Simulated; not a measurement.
**PbO2 (PbO2, Fm-3m): following an unstable mode**

Wanted: the energy along a soft mode of PbO2 (PbO2, Fm-3m) and the structure at the end.

Method: DFT PBEsol, scalar-relativistic, plane waves, PAW; PAW set soft_1.

The database entry behind the starting cell lists a pressure of 16.0 GPa, so it need not match the best structure at ambient conditions.

### 1. The structure

The structure is cubic, space group Fm-3m (No. 225). The conventional cell has a = 5.329 Å, b = 5.329 Å, c = 5.329 Å, α = 90.00°, β = 90.00°, γ = 90.00°. Nearest to Pb lie 8 O at 2.31 Å. Nearest to O lie 4 Pb at 2.31 Å. Farther neighbours and most contacts between anions are not listed.

### 2. Response at finite wavevector

The cell comes from relaxations at this level that are not shown. Stability and thermal properties need the whole zone. Linear response on a 4×4×4 q mesh gives force constants as far as a supercell of that size would.

input.yaml reads:

```yaml
crystal:
  lattice:
    - [0.0, 2.6644545098, 2.6644545098]
    - [2.6644545098, 0.0, 2.6644545098]
    - [2.6644545098, 2.6644545098, 0.0]
  atoms:
    - { symbol: Pb, position: [0.0, 0.0, 0.0] }
    - { symbol: O, position: [0.25, 0.25, 0.25] }
    - { symbol: O, position: [0.75, 0.75, 0.75] }
kpoints:
  mp_grid: { grid: [16, 16, 16] }
hamiltonian:
  xc: pbesol
  pseudopotentials: { kind: paw, paw: { folder: soft_1 }, xc_functional: pbe }
scf:
  occupations: { method: methfessel_paxton, width: 0.2 }
output:
  eigenvalues: true
phonons:
  method: dfpt
  qmesh: [4, 4, 4]
  temperatures: { t_max: 1000, t_step: 50 }
  qpath:
    path:
      - [[0.0, 0.0, 0.0], [0.5, 0.0, 0.5], [0.625, 0.25, 0.625]]
      - [[0.375, 0.375, 0.75], [0.0, 0.0, 0.0], [0.5, 0.5, 0.5], [0.5, 0.25, 0.75], [0.5, 0.0, 0.5]]
    npoints: 10
```

On the command line:

```bash
$ dft run input.yaml --threads 4 --pin off --max-ram 10240MiB --backend cpu --events-out ev --progress --plain --runs-dir out
```

Numbers of over 12 decimals in the logs are rounded to 6 here.

Output:

```text
Warning: phonons: the dynamical matrix that this run interpolates holds no multipole term above the dipole-dipole one, and a site of this crystal is no centre of inversion, so its interpolated transverse optical and acoustic branches and sound speeds can stay off near Gamma, and the density of states and the thermodynamics with them. What a run solves at a wave vector of phonons.qpoints, Gamma apart, where the deck admits one, is free of this, and under fd what a larger phonons.supercell samples
Engine: dft, aarch64-unknown-linux-gnu
Pseudopotentials: kind: paw
Pseudopotential: Pb, paw, valence charge 14, recommended cutoff 420 eV (normal), soft_1/Pb.paw
Pseudopotential: O, paw, valence charge 6, recommended cutoff 420 eV (normal), soft_1/O.paw
Functional definition: PBEsol
  exchange = pbesol_x
  correlation = pbesol_c
Crystal: 3 atoms, lattice volume = 37.832 Å³
Basis set: ecut = 420 eV, 725 PW (Γ), exchange–correlation on 54×54×54 points (8 copies of the dense FFT grid, shifted against one another)
Bands: 17, of which v1, the nominal top of the filled ones, is band 13 counted from 1 (12 counted from 0)
Symmetry: 48 space group operations
k-points: 145 of 4096
Non-local potential: Pb, projectors of the file, l = 0: 2, l = 1: 2, l = 2: 2, l = 3: 1
Non-local potential: O, projectors of the file, l = 0: 2, l = 1: 2, l = 2: 1
PAW form: soft (Blöchl's): semilocal exchange-correlation on the pseudo side does not see the compensation charge
PAW frozen core: Pb, regenerated for the run's functional, and the local potential with it (the file was generated under x = pbe(κ = 0.804, μ = 0.219515), c = pbe(β = 0.066725))
PAW frozen core: O, regenerated for the run's functional, and the local potential with it (the file was generated under x = pbe(κ = 0.804, μ = 0.219515), c = pbe(β = 0.066725))
PAW one-centre angular grid: Pb, 590 points (default); XC on 64 Gauss nodes
PAW one-centre angular grid: O, 110 points (default); XC on 64 Gauss nodes
Initial density: superposition of atomic densities (chi_scale 0.1, normalization cell, long waves kept (reshape's long-wave potential 0.00 eV rms))
Initial wavefunctions: pseudopotential atomic-orbital guess
Functional: x = pbesol(κ = 0.804, μ = 0.123457), c = pbesol(β = 0.046)
SCF iter   1: F=—  HF=-12876.463689 eV  |F-HF|=—  |Δ(HF+E_count)|=         —  Δρ=6.71e-2  dr2=1.49e0  ethr=3.10e-3  ⟨swp⟩=6.0  Hψ=12856  notcnv=0
preconditioner: auto → Kerker (q_TF=auto, 2.563 Å⁻¹)  [metal: Δε(μ)=0.015 eV  Ē_g=17.117 eV  σ=0.200 eV  W_gap=0.06  n_scr=14 (ndim 8)  ℏωp=30.8 eV  f_vac=0.002  D(μ)=0.52/eV (n_scr^D=0)]
SCF iter   2: F=—  HF=-12876.253056 eV  |F-HF|=—  |Δ(HF+E_count)|=   2.11e-1  S|Δr|=    0.00e0  Δρ=4.04e-2  dr2=5.56e-1  ethr=3.10e-3  ⟨swp⟩=2.0  Hψ=4161  notcnv=0
SCF iter   3: F=—  HF=-12876.101859 eV  |F-HF|=—  |Δ(HF+E_count)|=   1.51e-1  S|Δr|=    0.00e0  Δρ=5.98e-3  dr2=1.76e-2  ethr=2.14e-3  ⟨swp⟩=2.9  Hψ=4672  notcnv=0
SCF iter   4: F=—  HF=-12876.107103 eV  |F-HF|=—  |Δ(HF+E_count)|=   5.24e-3  S|Δr|=    0.00e0  Δρ=2.16e-3  dr2=2.92e-3  ethr=6.77e-5  ⟨swp⟩=1.2  Hψ=3711  notcnv=0
SCF iter   5: F=—  HF=-12876.109285 eV  |F-HF|=—  |Δ(HF+E_count)|=   2.18e-3  S|Δr|=    0.00e0  Δρ=6.41e-4  dr2=2.46e-4  ethr=1.12e-5  ⟨swp⟩=2.1  Hψ=3317  notcnv=0
SCF iter   6: F=—  HF=-12876.109653 eV  |F-HF|=—  |Δ(HF+E_count)|=   3.67e-4  S|Δr|=    0.00e0  Δρ=1.79e-4  dr2=1.29e-5  ethr=9.45e-7  ⟨swp⟩=2.1  Hψ=3360  notcnv=0
SCF iter   7: F=—  HF=-12876.109668 eV  |F-HF|=—  |Δ(HF+E_count)|=   1.55e-5  S|Δr|=    0.00e0  Δρ=5.05e-5  dr2=5.70e-7  ethr=4.97e-8  ⟨swp⟩=2.0  Hψ=4342  notcnv=0
SCF iter   8: F=—  HF=-12876.109668 eV  |F-HF|=—  |Δ(HF+E_count)|=   8.82e-8  S|Δr|=    0.00e0  Δρ=1.22e-5  dr2=5.99e-8  ethr=2.19e-9  ⟨swp⟩=2.0  Hψ=4147  notcnv=0
SCF iter   9: F=—  HF=-12876.109668 eV  |F-HF|=—  |Δ(HF+E_count)|=   1.88e-8  S|Δr|=    0.00e0  Δρ=3.07e-6  dr2=2.34e-9  ethr=2.31e-10  ⟨swp⟩=2.6  Hψ=4688  notcnv=0
SCF iter  10: F=—  HF=-12876.109668 eV  |F-HF|=—  |Δ(HF+E_count)|=   3.64e-9  S|Δr|=    0.00e0  Δρ=3.68e-7  dr2=3.91e-11  ethr=9.00e-12  ⟨swp⟩=2.3  Hψ=4339  notcnv=0
SCF iter  11: F=-12876.109668 eV  HF=-12876.109668 eV  |F-HF|=2.55e-11  |Δ(HF+E_count)|=  1.46e-10  S|Δr|=    0.00e0  Δρ=9.33e-8  dr2=1.76e-12  ethr=1.00e-12  ⟨swp⟩=8.4  Hψ=14291  notcnv=0
SCF 1 converged in 11 iterations: F = -12876.109668 eV  dr2 = 1.76e-12
  greatest PAW one-centre occupation: 0.986 electrons in one spin orbital (limit 2), on the Pb atom at site 0 (counted from 0), in its partial waves of l = 2
Initial density: read from a saved state, or passed on in memory by an earlier SCF of this step, an earlier step, the calling program or the single point that the run made first
iter 1 solved again at ethr=1.99e-8 eV; its pass at ethr=3.10e-3 eV (dr2=5.17e-6 eV) is discarded
SCF iter   1: F=—  HF=-12876.109668 eV  |F-HF|=—  |Δ(HF+E_count)|=         —  Δρ=7.37e-7  dr2=1.59e-10  ethr=1.99e-8  ⟨swp⟩=4.5  Hψ=21585  notcnv=0
eigensolver tolerance schedule: the retry pair's looser diagonalisation over-reported the residual by 32543.89 of it (diagonalisation noise at 0.26 of the residual, at the tolerance the schedule requests for it); recorded, not acted on — ethr = c·dr2/N_el stays at c = 1.0e-1
preconditioner: auto → Kerker (q_TF=auto, 2.563 Å⁻¹)  [metal: Δε(μ)=0.013 eV  Ē_g=16.902 eV  σ=0.200 eV  W_gap=0.06  n_scr=14 (ndim 8)  ℏωp=30.8 eV  f_vac=0.050  D(μ)=0.65/eV (n_scr^D=0)]
SCF iter   2: F=—  HF=-12876.109668 eV  |F-HF|=—  |Δ(HF+E_count)|=   3.74e-7  S|Δr|=    0.00e0  Δρ=6.22e-7  dr2=1.03e-10  ethr=1.00e-12  ⟨swp⟩=4.2  Hψ=6752  notcnv=0
SCF iter   3: F=—  HF=-12876.109668 eV  |F-HF|=—  |Δ(HF+E_count)|=  1.64e-11  S|Δr|=    0.00e0  Δρ=3.24e-7  dr2=2.79e-11  ethr=1.00e-12  ⟨swp⟩=1.0  Hψ=2465  notcnv=0
SCF iter   4: F=-12876.109668 eV  HF=-12876.109668 eV  |F-HF|=5.46e-12  |Δ(HF+E_count)|=  5.46e-12  S|Δr|=    0.00e0  Δρ=1.10e-7  dr2=3.23e-12  ethr=1.00e-12  ⟨swp⟩=3.1  Hψ=8239  notcnv=0
SCF 2 converged in 4 iterations: F = -12876.109668 eV  dr2 = 3.23e-12
phonons: the bands overlap, so this run is a metal and interpolates without the dipole-dipole term. If the crystal is really an insulator or semiconductor, its LO-TO splitting is missing
NSCF: frozen V_eff on 145 k-points
NSCF: frozen V_eff on 349 k-points
DFPT response loops at q = (0, 0, 0) (fractional): preconditioner auto → Kerker (q_TF=auto, 2.563 Å⁻¹) (partly filled bands, converged f_vac=0.050); β = 1.00, the filter's whole step (`scf.mixing.beta` (0.50) is not read by the response loops under this deck's `scf.mixing.preconditioner`; to damp them name `kerker` or `kerker_dos`, under which they read `scf.mixing.beta`, and type it under 1.00, their step now; both keys bind the ground state too); Broyden in place of MSR1
NSCF: frozen V_eff on 4352 k-points
DFPT response loops at q = (0, 0, 0.25) (fractional): mixed as the last ones told, above
NSCF: frozen V_eff on 2196 k-points
DFPT response loops at q = (0, 0, -0.5) (fractional): mixed as the last ones told, above
NSCF: frozen V_eff on 2320 k-points
DFPT response loops at q = (0, 0.25, 0.25) (fractional): mixed as the last ones told, above
NSCF: frozen V_eff on 8192 k-points
DFPT response loops at q = (0, 0.25, -0.5) (fractional): mixed as the last ones told, above
NSCF: frozen V_eff on 4352 k-points
DFPT response loops at q = (0, 0.25, -0.25) (fractional): mixed as the last ones told, above
NSCF: frozen V_eff on 1242 k-points
DFPT response loops at q = (0, -0.5, -0.5) (fractional): mixed as the last ones told, above
NSCF: frozen V_eff on 2320 k-points
DFPT response loops at q = (0.25, -0.5, -0.25) (fractional): mixed as the last ones told, above
SCF converged after 11 iterations
Stability not checked: this state was not tested for a lower state beside it, because cold or Methfessel-Paxton smearing, or corrected tetrahedra, fill the levels in a way that the test cannot read (fill_not_monotonic; see scf.lower_state_search)
Free energy (F): -12876.109668 eV
Harris-Foulkes:  -12876.109668 eV  (|F-HF|=2.55e-11)
Internal energy: -12876.113667 eV  (E = F + TS)
E sigma→0 (E₀):  -12876.110668 eV
Entropy (-TS):   0.003999 eV (1.333 meV/atom)
Fermi energy:    10.316335 eV
--- Per-component energies (eV) ---
  E_band       = 10.854545
  E_kinetic    = 630.169032
  E_local      = -1424.573543  (includes V_loc(G=0)·N_el)
  E_nonlocal   = 420.106466
  E_hartree    = 536.917956
  E_xc         = -339.737199
  E_vxc        = -312.974958  (∫ρ·V_xc dr)
  E_paw        = -10568.932617  (= ΣΔE_a)
  E_vpaw       = -375.709879  (= ΣTr[D̂ρ^β])
  E_aug_tail   = 0.001506  (compensation charges beyond the density's cutoff)
  E_ewald      = -2130.198013
  E_core_change = 0.132746  (= ΣΔE_core)
  E_smearing   = 0.003999  (= −TS)
  E_closure    = 0.000000  (closes the sum)
  Σ components = -12876.109668   (vs F -12876.109668, Δ=0.00e0)
--- Band table (eV; the first three rows and the last of 145) ---
  k-point 0: bands = [... 9 lower, 8.2828, 8.2828, 9.0344, 9.0344, 9.0344, 17.3128, 17.3128, 17.3128]
  k-point 1: bands = [... 9 lower, 8.2418, 8.2418, 9.0304, 9.0304, 9.5626, 17.2046, 17.4013, 17.4013]
  k-point 2: bands = [... 9 lower, 8.1294, 8.1294, 9.0162, 9.0162, 10.3742, 16.9998, 17.6569, 17.6569]
  k-point 144: bands = [... 9 lower, 7.6072, 7.6072, 9.8958, 10.3560, 12.7806, 19.0910, 19.0910, 19.3383]
--- Phonons (Γ-DFPT): 2 representative perturbations + reference (Σ response iterations 7) ---
  ASR residual: 2.845e-5 → 0.000e0 eV/Å²; symmetrization residual: 3.245e-6 eV/Å²
  ASR residual per site (eV/Å²): 6.17e-6 2.84e-5 2.84e-5
  Γ frequencies (cm⁻¹): 0.00 0.00 0.00 263.89 263.89 263.89 431.57 431.57 431.57
--- Phonons (arbitrary-q DFPT): 8 irreducible q on the 4×4×4 mesh ---
  q = [0.0000, 0.0000, 0.0000] (star 1, of the zone-centre solve; hermiticity 8.95e-7, symmetrization 1.17e-12): -0.00 -0.00 -0.00 263.89 263.89 263.89 431.57 431.57 431.57
  q = [0.0000, 0.0000, 0.2500] (star 8, 2 solved perturbations on 2176 of 4096 k-point pairs; hermiticity 4.11e-7, symmetrization 6.34e-13): 64.03 64.03 100.45 304.01 304.01 399.31 418.06 418.06 435.68
  q = [0.0000, 0.0000, -0.5000] (star 4, 2 solved perturbations on 1098 of 4096 k-point pairs; hermiticity 9.18e-8, symmetrization 2.66e-13): 80.91 80.91 152.24 370.50 370.50 376.75 376.75 431.88 435.97
  q = [0.0000, 0.2500, 0.2500] (star 6, 4 solved perturbations in 3616 linear systems a pass and spin channel, the states on 1160 of 4096 k-point pairs; hermiticity 1.43e-7, symmetrization 4.58e-14): 17.91 17.91 132.79 203.44 203.44 291.42 465.65 465.65 471.48
  q = [0.0000, 0.2500, -0.5000] (star 24, 4 solved perturbations in 12544 linear systems a pass and spin channel, the states on 4096 of 4096 k-point pairs; hermiticity 4.85e-8, symmetrization 1.33e-13): 80.73 102.08 110.38 145.46 214.69 270.23 461.60 474.93 510.76
  q = [0.0000, 0.2500, -0.2500] (star 12, 4 solved perturbations in 6672 linear systems a pass and spin channel, the states on 2176 of 4096 k-point pairs; hermiticity 2.55e-7, symmetrization 3.49e-13): -38.79 82.19 132.90 143.82 325.57 363.85 406.89 457.16 495.39
  q = [0.0000, -0.5000, -0.5000] (star 3, 4 solved perturbations in 1940 linear systems a pass and spin channel, the states on 621 of 4096 k-point pairs; hermiticity 5.84e-8, symmetrization 5.67e-14): -229.04 -69.95 -69.95 92.87 92.87 177.98 489.46 489.46 538.52
  q = [0.2500, -0.5000, -0.2500] (star 6, 4 solved perturbations in 3498 linear systems a pass and spin channel, the states on 1160 of 4096 k-point pairs; hermiticity 2.95e-7, symmetrization 1.20e-13): -189.04 -148.99 95.33 134.27 134.27 385.40 385.40 514.48 518.71
  sum rule: each row above includes the acoustic sum rule's correction from the zone centre's row sums; it moved no ω² by more than (0.70 cm⁻¹)²
  mesh force constants: q→R imaginary residual 5.73e-18; ASR residual 2.845e-5 → 0.000e0 eV/Å²; symmetrization residual 8.882e-15 eV/Å²
  interpolated dispersion: 62 rows × 9 modes
  density of states and harmonic sums: on the 20×20×20 q-mesh, interpolated from the force constants of a 4×4×4 supercell (no non-analytic term)
  largest difference from the sums on the solved wave vectors: F 1.62e-2 eV, S 2.05e-5 and C_V 6.59e-6 eV/K
  zero-point energy: 0.146132 eV/cell   skipped modes (ω ≤ 0): 142, of them read as no rigid motion or as one in doubt: 139 (5.126e-1 modes/cell left out, lowest -229.04 cm⁻¹)   left out of the sums: 5.70e-2 of the cell's modes: C_V's classical limit lies that fraction below 3 k_B per atom; for a crystal, a wire or a layer, F and S can be off by more, and a phonons.interpolated_qmesh denser along its periods is the remedy for the sampling
```

The job ended after 12 min (4 threads of Arm Neoverse V1, shared host; peak memory 5.2 GiB; 48 min of CPU time).

This step gave:

| Quantity | Value |
| --- | --- |
| volume per atom | 12.61 Å³ |
| gap on the k-mesh | 0 eV |
| sum-rule residual before enforcement | 2.84e-5 eV/Å² |
| lowest frequency on the path | -229.0 cm⁻¹ |
| point group | m-3m |
| highest frequency on the path or at a solved wavevector | 538.5 cm⁻¹ |
| highest optical mode at the zone centre (no LO-TO term) | 431.6 cm⁻¹ |
| lowest optical zone-centre mode | 263.9 cm⁻¹ |
| lowest mode on the q mesh (acoustic modes at Γ apart) | -229.0 cm⁻¹ |

Frequencies (cm⁻¹) solved at each irreducible wavevector; negative means imaginary. Frequencies by wavevector, by row:

| q in reciprocal lattice units | star | mode 1 | mode 2 | mode 3 | mode 4 | mode 5 | mode 6 | mode 7 | mode 8 | mode 9 |
| --- | --- | --- | --- | --- | --- | --- | --- | --- | --- | --- |
| 0 0 0 | 1 | 0 | 0 | 0 | 263.9 | 263.9 | 263.9 | 431.6 | 431.6 | 431.6 |
| 0 0 0.25 | 8 | 64 | 64 | 100.5 | 304 | 304 | 399.3 | 418.1 | 418.1 | 435.7 |
| 0 0 -0.5 | 4 | 80.9 | 80.9 | 152.2 | 370.5 | 370.5 | 376.8 | 376.8 | 431.9 | 436 |
| 0 0.25 0.25 | 6 | 17.9 | 17.9 | 132.8 | 203.4 | 203.4 | 291.4 | 465.6 | 465.6 | 471.5 |
| 0 0.25 -0.5 | 24 | 80.7 | 102.1 | 110.4 | 145.5 | 214.7 | 270.2 | 461.6 | 474.9 | 510.8 |
| 0 0.25 -0.25 | 12 | -38.8 | 82.2 | 132.9 | 143.8 | 325.6 | 363.9 | 406.9 | 457.2 | 495.4 |
| 0 -0.5 -0.5 | 3 | -229 | -70 | -70 | 92.9 | 92.9 | 178 | 489.5 | 489.5 | 538.5 |
| 0.25 -0.5 -0.25 | 6 | -189 | -149 | 95.3 | 134.3 | 134.3 | 385.4 | 385.4 | 514.5 | 518.7 |

Interpolated from a 4×4×4 q mesh. The phonon branches at the labelled points (cm⁻¹):

| point | branch 1 | branch 2 | branch 3 | branch 4 | branch 5 | branch 6 | branch 7 | branch 8 | branch 9 |
| --- | --- | --- | --- | --- | --- | --- | --- | --- | --- |
| Γ | 0 | 0 | 0 | 264 | 264 | 264 | 432 | 432 | 432 |
| halfway | 18 | 18 | 133 | 203 | 203 | 291 | 466 | 466 | 472 |
| X | -229 | -70 | -70 | 93 | 93 | 178 | 490 | 490 | 538 |
| halfway | -222 | 76 | 92 | 101 | 103 | 181 | 484 | 488 | 536 |
| U | -197 | 90 | 118 | 145 | 183 | 245 | 468 | 481 | 528 |
| jump to K | -197 | 90 | 118 | 145 | 183 | 245 | 468 | 481 | 528 |
| halfway | 38 | 75 | 118 | 202 | 361 | 372 | 396 | 434 | 476 |
| Γ | 0 | 0 | 0 | 264 | 264 | 264 | 432 | 432 | 432 |
| halfway | 64 | 64 | 100 | 304 | 304 | 399 | 418 | 418 | 436 |
| L | 81 | 81 | 152 | 370 | 370 | 377 | 377 | 432 | 436 |
| halfway | 84 | 112 | 131 | 183 | 196 | 391 | 392 | 490 | 493 |
| W | -189 | -149 | 95 | 134 | 134 | 385 | 385 | 514 | 519 |
| halfway | -216 | -98 | 95 | 106 | 157 | 233 | 464 | 499 | 533 |
| X | -229 | -70 | -70 | 93 | 93 | 178 | 490 | 490 | 538 |

The phonon branches as a text plot (rows in cm⁻¹):

```
    523 |        ************                           *********
    491 |       ************ ****                    ****   *****
    459 |   *****        ******* ***               **        **
    427 |*** **             *** * *****************         *
    395 |  **                  *****        * *** **********
    363 |                    **** **       *   ****        *
    331 |  * **             *  * *  *     *  **    *
    299 | *    *           * **   **     * **       *       *
    267 |***                *       *******         *        *
    235 |   *** *        ***     ***                 *
    203 |      *        *       *                     *       *
    171 |       ******** **    *                      **     * **
    139 |      ***      ********              ********* ***** *
    107 |    **  **********     **          **      *************
     75 |  **          * ***********      **************       *
     43 | *                    *******   ***
     11 |********                 *******
    -21 |        *
    -53 |         *** *      **                         *       *
    -85 |            *                                  *     ***
   -117 |                   *                               **
   -149 |         **                                     ***
   -181 |                 **                             ***
   -213 |           ******                                  *****
         Γ           X  U|K            Γ         L        W     X
```

Symmetry leaves 8 wavevectors to solve. The lowest mode among them, the acoustic zeros apart, lies at q = (0, -0.5, -0.5) and is imaginary, 229.0i cm⁻¹, so the energy falls along it.

### 3. The mode frozen in, largest atomic shift 0 Å

The mode followed lies at q = (0.25, -0.5, -0.25) with frequency 189.0i cm⁻¹, one of the unstable modes though not the softest. At small amplitude the distorted cell has space group no. 142 by a symmetry search on the positions. The undistorted cell that holds it gives the zero of energy on the same k mesh.

System of this step: PbO2. It takes space group Fm-3m (No. 225, cubic). Conventional cell: a = 5.329 Å, b = 5.329 Å, c = 5.329 Å, α = 90.00°, β = 90.00°, γ = 90.00°. Nearest to Pb lie 8 O at 2.31 Å. Nearest to O lie 4 Pb at 2.31 Å. Farther neighbours and most contacts between anions are not listed.

input.yaml reads:

```yaml
crystal:
  lattice:
    - [0.0, 0.0, -5.3289090196]
    - [5.3289090196, 0.0, 0.0]
    - [2.6644545098, -5.3289090196, -2.6644545098]
  atoms:
    - { symbol: Pb, position: [0.5, 0.5, 0.0] }
    - { symbol: Pb, position: [0.0, 0.0, 0.0] }
    - { symbol: Pb, position: [0.25, 0.75, 0.5] }
    - { symbol: Pb, position: [0.75, 0.25, 0.5] }
    - { symbol: O, position: [0.625, 0.625, 0.25] }
    - { symbol: O, position: [0.125, 0.125, 0.25] }
    - { symbol: O, position: [0.375, 0.875, 0.75] }
    - { symbol: O, position: [0.875, 0.375, 0.75] }
    - { symbol: O, position: [0.375, 0.375, 0.75] }
    - { symbol: O, position: [0.875, 0.875, 0.75] }
    - { symbol: O, position: [0.125, 0.625, 0.25] }
    - { symbol: O, position: [0.625, 0.125, 0.25] }
kpoints:
  mp_grid: { grid: [8, 8, 8] }
hamiltonian:
  xc: pbesol
  pseudopotentials: { kind: paw, paw: { folder: soft_1 }, xc_functional: pbe }
scf:
  occupations: { method: methfessel_paxton, width: 0.2 }
output:
  forces: true
  stress: true
  eigenvalues: true
```

Output:

```text
[...]
Crystal: 12 atoms, lattice volume = 151.326 Å³
Basis set: ecut = 420 eV, 2953 PW (Γ), exchange–correlation on 72×72×90 points (8 copies of the dense FFT grid, shifted against one another)
Bands: 64, of which v1, the nominal top of the filled ones, is band 52 counted from 1 (51 counted from 0)
Symmetry: 64 space group operations
[...]
k-points: 59 of 512
[...]
k-point 0: bands = [... 48 lower, 10.0564, 10.1927, 10.1927, 10.3570, 10.3570, 12.1416, 12.7809, 12.7809, ... 8 higher]
  k-point 1: bands = [... 48 lower, 9.9756, 10.1577, 10.1577, 10.3409, 10.3409, 12.1273, 12.6853, 12.6853, ... 8 higher]
  k-point 2: bands = [... 48 lower, 10.0587, 10.0587, 10.2953, 10.2953, 10.3172, 12.0618, 12.4577, 12.4577, ... 8 higher]
  k-point 58: bands = [... 48 lower, 9.3856, 9.3856, 9.3856, 9.3856, 12.9330, 12.9330, 12.9330, 12.9330, ... 8 higher]
[key lines of the parts left out:]
SCF converged after 9 iterations
Free energy (F): -51504.437232 eV
Fermi energy:    10.324155 eV
P = ⅓ Tr σ = -0.0291 GPa (-0.291 kbar)
```

Run time: 13 s. Hardware: 4 threads; peak memory 0.75 GiB; 49 s of CPU time.

This step gave:

```yaml
pressure: -0.02913 GPa
energy_from_the_undistorted_cell: 0 meV/atom
```

The run ends at a pressure of -0.03 GPa.

[end of part 1 of 3]

[Logs are printed without paths, hosts, clocks, repeated set-up lines and the standing remarks that a program may print on its own settings, such as how far it seeks lower states.]

[Hosts, paths, dates, database ids (printed as entryN), source tags and the programs' standing remarks are cut or masked in the printed files.]
